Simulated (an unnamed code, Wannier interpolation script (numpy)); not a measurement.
**1T RuF2 monolayer: spin Hall conductivity from Wannier functions**

How well does 1T RuF2 monolayer turn a charge current into a spin current?

Calculated with the unnamed code; PBE with U = 1 eV on Ru, plane waves, spinors with spin–orbit coupling; Wannier interpolation.

Report form: the programs' logs are mostly left out.

## (1) The starting structure

The cell holds 3 atoms: 1 Ru and 2 F. Cell: a = 2.785 Å, b = 2.785 Å, c = 15.340 Å, α = 90.0°, β = 90.0°, γ = 120.0°. own sheet built from covalent radii, 13 A of vacuum; start for a relaxation. Vacuum lies along c.

 

## (2) Coarse relaxation

The built sheet is only a guess, so atoms and in-plane cell are relaxed first, cheaply: no spin–orbit coupling and a coarse mesh. The height of the cell is held.

input.yaml reads:

```yaml
crystal:
  lattice:
    - [2.78516, 0.0, 0.0]
    - [-1.39258, 2.412019, 0.0]
    - [0.0, 0.0, 15.34]
  atoms:
    - { symbol: Ru, position: [0.0, 0.0, 0.5], spin: 2.0 }
    - { symbol: F, position: [0.33333333, 0.66666667, 0.57635769] }
    - { symbol: F, position: [0.66666667, 0.33333333, 0.42364231] }
magnetization:
  spin_polarized: true
kpoints:
  mp_grid: { grid: [7, 7, 1] }
scf:
  occupations: { method: fermi_dirac, width: 0.05 }
  max_iter: 100
hamiltonian:
  xc: pbe
  hubbard: { sites: [{ species: Ru, l: d, u_eff: 1.0 }] }
relax:
  adjacent_minimum: "off"
  f_tol: 0.05
  max_steps: 40
  cell: { fix: [c, alpha, beta] }
```

Started as:

```bash
dft run input.yaml --threads 4 --pin off --max-ram 10240MiB --backend cpu --events-out ev --progress --plain --runs-dir out
```

The job ended after 12 s (4 threads of Arm Neoverse V2, shared host; peak memory 0.43 GiB).

Relaxation path:

```tsv
step	energy less that of the first step (eV)	largest force component (eV/Å)	pressure (GPa)	volume (Å³)
1	0.0000	2.8241	16.10	103.05
2	-0.8982	0.8037	5.74	113.56
3	-1.1298	0.0411	0.69	123.85
4	-1.1380	0.0518	-0.42	127.13
5	-1.1382	0.0244	-0.34	127.14
6	-1.1382	0.0007	-0.28	127.20
7*	-1.3089	0.0079	1.63	127.20
8	-1.3741	0.0022	0.76	134.15
9	-1.3774	0.0236	-0.03	140.67
10	-1.3806	0.0005	0.04	139.75
11*	-1.4116	0.0026	0.14	139.75
12	-1.4112	0.0006	0.02	140.68
13*	-1.4121	0.0005	0.02	140.68
```

Relaxation steps marked * repeat the geometry before them on a plane-wave basis chosen anew for their cell, so energy and pressure can jump there.

Forces are held to the 12 operations that the run works with; a distortion that breaks them can't arise in this run.

```tsv
cell as run	before	after	change
a (Å)	2.785	3.254	+16.8 %
b (Å)	2.785	3.254	+16.8 %
```

The atoms that moved most (Å, along periodic axes as changes of fractional coordinates times the final cell, across vacuum about the mean position):

```tsv
atom	dx	dy	dz	length
F2	0.000	0.000	-0.165	0.165
F3	0.000	0.000	0.165	0.165
```

The relaxed structure:

```xyz
3
Lattice="3.2542 0.0000 0.0000 -1.6271 2.8182 0.0000 0.0000 0.0000 15.3400" Properties=species:S:1:pos:R:3
Ru    0.0000    0.0000    7.6700
F     0.0000    1.8788    8.6759
F     1.6271    0.9394    6.6641
```

## (3) Relaxation

A finer mesh and a tighter force limit carry the relaxation on; a new start also renews the basis for the changed cell.

input.yaml, the sections that differ from step 2:

```yaml
crystal:
  lattice:
    - [3.2541854683, 0.0, 0.0]
    - [-1.6270927341, 2.8182072842, 0.0]
    - [0.0, 0.0, 15.34]
  atoms:
    - { symbol: Ru, position: [0.0, 0.0, 0.5], spin: 2.0 }
    - { symbol: F, position: [0.3333333333, 0.6666666667, 0.5655704626] }
    - { symbol: F, position: [0.6666666667, 0.3333333333, 0.4344295374] }
kpoints:
  mp_grid: { grid: [8, 8, 1] }
relax:
  adjacent_minimum: "off"
  f_tol: 0.01
  max_steps: 60
  cell: { fix: [c, alpha, beta] }
# magnetization, scf, hamiltonian: as in step 2
```

Elapsed: 2.5 s, on 4 threads; peak memory 0.43 GiB.

Little changed from the start: no atom moved by 0.005 Å and no cell edge by 0.1 %.

The relaxations use PAW potentials, the runs below norm-conserving ones.

## (4) SCF on spinors

Anomalous and spin Hall currents need spin–orbit coupling here, so the states are spinors from the start. The run fixes the density and the energy scale for the windows of the Wannier step. With the coupling on, the direction of the moments lowers the symmetry and decides which components may be finite. A path through the zone is solved too, as a test for the model.

Starting order: parallel moments, majority spin along (0.00, 0.00, 1.00).

input.yaml reads:

```yaml
crystal:
  lattice:
    - [3.2541854683, 0.0, 0.0]
    - [-1.6270927341, 2.8182072842, 0.0]
    - [0.0, 0.0, 15.34]
  atoms:
    - { symbol: Ru, position: [0.0, 0.0, 0.5], spin: 2.0, spin_axis: [0.0, 0.0, 1.0] }
    - { symbol: F, position: [0.3333333333, 0.6666666667, 0.5655704626] }
    - { symbol: F, position: [0.6666666667, 0.3333333333, 0.4344295374] }
kpoints:
  mp_grid: { grid: [7, 7, 1] }
  band_path:
    path:
      - [0.0, 0.0, 0.0]
      - [0.5, 0.0, 0.0]
      - [0.3333333333, 0.3333333333, 0.0]
      - [0.0, 0.0, 0.0]
    npoints: 15
scf:
  occupations: { method: fermi_dirac, width: 0.05 }
  n_extra_bands: 8
  max_iter: 120
hamiltonian:
  xc: pbe
  pseudopotentials: { kind: nc_fr }
  hubbard: { sites: [{ species: Ru, l: d, u_eff: 1.0 }] }
magnetization:
  noncollinear: true
  spin_orbit: true
basis:
  ecutwfc: 910.0
output:
  write_bands: true
  eigenvalues: true
checkpoint:
  write: ck
```

The job ended after 49 s (4 threads; peak memory 1.9 GiB; 3.2 min of CPU time).

This step gave:

* Fermi energy: -0.7297 eV
* gap, the smaller of mesh and path: 1.439 eV
* magnetization: 0 μB

The spin moment about the atom, smooth weight 0.5 Å wide vanishes on all atoms.

The moments are lost.

The cutoff lies under the one recommended for these potentials, to save time; total energies need not be converged at it.

## (5) Topological invariants

The run restarts from the converged density, follows the filled states over planes of the zone, and reads parities where the symmetry of the state allows it.

input.yaml, the sections that differ from step 4:

```yaml
kpoints:
  mp_grid: { grid: [7, 7, 1] }
checkpoint:
  read: ck
output:
  topological_invariants: true
# crystal, scf, hamiltonian, magnetization, basis: as in step 4
```

Wall time 24 s (4 threads); peak memory 1.4 GiB; 90 s of CPU time.

Planes of the zone:

```tsv
normal	place	result
b3	centre	Chern number 0
```

All planes carry Chern number 0, so the filled bands give no quantised Hall current.

## (6) Overlaps and projections

The dense sums are done on a tight-binding model made from this coarse mesh. The frozen window covers the Fermi energy, where the model has to be best; the outer window reaches high to give the trial orbitals states to project on.

Trial orbitals: Ru 5s, Ru 4d, F 2s and F 2p (28 spinor functions). The windows are counted from -0.70 eV, midway between the highest filled and the lowest empty state of the run before: outer to 13.6 eV above it, frozen to 1.7 eV.

Changes to input.yaml since step 5:

```diff
@@ -26,3 +26,20 @@
   read: ck
+  post_process_only: true
 output:
-  topological_invariants: true
+  wannier:
+    kmesh: [5, 5, 1]
+    projections:
+      - { species: Ru, l: s, shell: 5 }
+      - { species: Ru, l: d, shell: 4 }
+      - { species: F, l: s, shell: 2 }
+      - { species: F, l: p, shell: 2 }
+    seedname: w
+    disentanglement:
+      window: [-26.44, 12.93]
+      frozen_window: [-26.44, 0.96]
+      conv_tol: 1.0e-07
+      mix: 0.5
+    minimise: true
+    conv_tol: 1.0e-05
+    max_iter: 1500
+    write_tb: true
```

The job ended after 27 s (4 threads; peak memory 1.3 GiB; 1.7 min of CPU time).

Read from the output:

```yaml
gauge_invariant_spread: 17.81 Å²
total_spread: 19.56 Å²
line_searches_of_the_spread: 72
subspace_iterations: 45
```

The run warns that some states missed the solver's threshold; the test on the path below shows whether that reached the model.

## (7) Sums over the zone

Now the model is summed over the zone. Several meshes show the convergence; the finer ones use the symmetry of the state to skip equivalent points.

A script picks the subspace from the projections, lowers the spread by a short descent, and takes spin and orbital operators from the orthonormalised projections. Pairs of states closer than 0.02 eV are damped in the spin and orbital sums (the key broadening serves the optics alone). Meshes are rounded to multiples of the Wannier mesh, and the results are averaged over the point group, which imposes its zeros and equalities. The tops of the windows are set anew from the energies on the Wannier mesh. The cell holds 15.3 Å along the normal, vacuum included. Logs give S/cm of that cell; tables and results give the sheet's conductance, and components with a current or field along the normal have no meaning. The axis is that of the majority spin, which the programs print as a positive magnetization.

berry.in reads:

```
seed = w
model = projections
fermi_energy = -0.69889
temperature = 300
threads = 4
meshes = 60 60 1  125 125 1  185 185 1
reduce_mesh = true
outer_window = -26.44 12.90
frozen_window = -26.44 1.21
subspace_iterations = 15
spread_steps = 150
start = atomic
broadening = 0.1
bands_file = bands.tsv
path = 0 0 0  0.5 -0 0  0.33333333 0.33333333 0  0 0 0
check_window = 2.22
```

Started as:

```bash
python berry.py berry.in
```

The job ended after 6.4 s (4 threads; peak memory 0.12 GiB).

The model misses the run's bands near the Fermi energy by more than 50 meV r.m.s. or 400 meV, so its sums are not taken as properties.

Read from the output:

| Property | Result |
| --- | --- |
| least singular value of the projections | 0.4024 |
| miss along the path near the Fermi energy, r.m.s. | 0.06324 eV |
| miss along the path near the Fermi energy, largest | 0.6446 eV |

## (8) Another try

This run tests a mistake that is easy to make.

berry.in reads:

```
seed = w
model = projections
fermi_energy = 0.30111
temperature = 300
threads = 4
meshes = 60 60 1  125 125 1
reduce_mesh = true
outer_window = -26.44 12.90
frozen_window = -26.44 1.21
subspace_iterations = 15
spread_steps = 150
start = atomic
broadening = 0.1
# the Fermi level is taken as typed
bands_file = bands.tsv
path = 0 0 0  0.5 -0 0  0.33333333 0.33333333 0  0 0 0
check_window = 1.63
```

Started as:

```bash
python berry.py berry.in
```

The job ended after 5.3 s (4 threads; peak memory 0.12 GiB).

The run finished. A setting was moved off its sound value on purpose, so it serves as a test and not as the result.

The fault put into the input: a Fermi level taken from another zero of energy (fermi_energy = 0.301).

The two runs compared:

```tsv
quantity	this run	first run	difference
miss along the path near the Fermi energy, r.m.s. (eV)	0.15174	0.063239	0.0885
miss along the path near the Fermi energy, largest (eV)	0.80712	0.64458	0.163
spin Hall conductivity ((hbar/e) e²/h)	-0.435	-0.006	-0.429
```

One result that differs is the miss along the path near the Fermi energy, r.m.s., 0.152 eV against 0.0632 eV.

Plane-wave energies have no fixed zero, so a Fermi energy from another run or program fills the wrong states. It has to come from the same run, or from counting electrons in the model.

## (9) A variant

Changes to input.yaml since step 6:

```diff
@@ -36,7 +36,3 @@
     seedname: w
-    disentanglement:
-      window: [-26.44, 12.93]
-      frozen_window: [-26.44, 0.96]
-      conv_tol: 1.0e-07
-      mix: 0.5
+    disentanglement: { window: [-26.44, -0.2], conv_tol: 1.0e-07, mix: 0.5 }
     minimise: true
```

Started as:

```bash
dft run input.yaml --threads 4 --pin off --max-ram 10240MiB --backend cpu --events-out ev --progress --plain --runs-dir out
```

Wall time 13 s (4 threads); peak memory 1.1 GiB.

The run ended with an error.

The program's message: “Error: output.wannier: at mesh point 0 (counted from 0) output.wannier.disentanglement.window holds 22 states for 28 functions, beside 0 of inner shells that are left out. Raise the window's top, and …”

The fault put into the input: outer window too narrow.

The subspace is picked from the outer window, which must hold at least as many states as functions at every k-point. Its top has to go up.

## (10) What came out

| Item | Value |
| --- | --- |
| Hall conductivities | none obtained |

In words: No Hall value is taken from this chain: the model missed its limits, as told above.

[Logs and program files are shortened in this print: banners, set-up blocks, solver, clock and traceback lines can be left out without a mark of their own.]

[Logs are printed without paths, hosts, clocks, repeated set-up lines and the standing remarks that a program may print on its own settings, such as how far it seeks lower states.]

[Hosts, paths, dates, database ids (printed as entryN), source tags and the programs' standing remarks are cut or masked in the printed files.]

[Where a cell is said to come from a database of computed structures, the database is the Materials Project.]

[Lattice constants of own cells that a recipe calls measured were typed without a cited source.]
